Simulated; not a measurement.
```
! title: Lattice dynamics of SiTe2 monolayer (1T)
! method: DFT LDA, scalar-relativistic, plane waves, PAW
! program: unnamed code
! settings of one run: cutoff 420 eV, 18×18×1 k-mesh, 6×6×1 q-mesh, Methfessel-Paxton occupations, smearing width 0.15 eV
! cost: 4 runs, 20 min in all on 8 threads of Arm Neoverse V1, shared host (the runs of this entry)
! notes: Values taken over the cell’s volume include its vacuum. The program’s warnings: eigensolver not converged and symmetry narrowed by fft grid. With no gap, or one that is small against the smearing, the frequencies hang on the k mesh and the smearing, most of all near Kohn anomalies. In a sheet or slab the interpolated bending branch near Γ is rough, since the rotational sum rule isn’t imposed. Spin-orbit coupling is left out, which can matter for the heavy elements here. A phonon run warned that its eigensolver left some bands unconverged in a pass. The starting cell was built on a prototype and not taken from a measurement. [rest of the remark cut]
! space group after relaxation (within 0.01 Å): P-3m1
! area per atom: 3.98 Å²
! electronic character: no gap on this mesh
! highest optical mode at the zone centre (no LO-TO term): 302 cm⁻¹
! lowest optical zone-centre mode: 84.0 cm⁻¹
! lowest mode on the q mesh (acoustic modes at Γ apart): 11.1 cm⁻¹
! highest frequency on the path or at a solved wavevector: 317 cm⁻¹
! zero-point energy per atom: 26.9 meV
! heat capacity at 300 K: 23.7 J/(mol atoms K)
! vibrational entropy at 300 K: 40.2 J/(mol atoms K)
! imaginary modes on the 6×6×1 q mesh: none
CELL_PARAMETERS angstrom
3.71388 0.00000 0.00000
-1.85694 3.21632 0.00000
0.00000 0.00000 30.42400
ATOMIC_POSITIONS crystal
Si 0.00000 0.00000 0.32869
Te 0.33333 0.66667 0.38162
Te 0.66667 0.33333 0.27575
```

[Logs are printed without paths, hosts, clocks, repeated set-up lines and the standing remarks that a program may print on its own settings, such as how far it seeks lower states.]

[Hosts, paths, dates, database ids (printed as entryN), source tags and the programs' standing remarks are cut or masked in the printed files.]
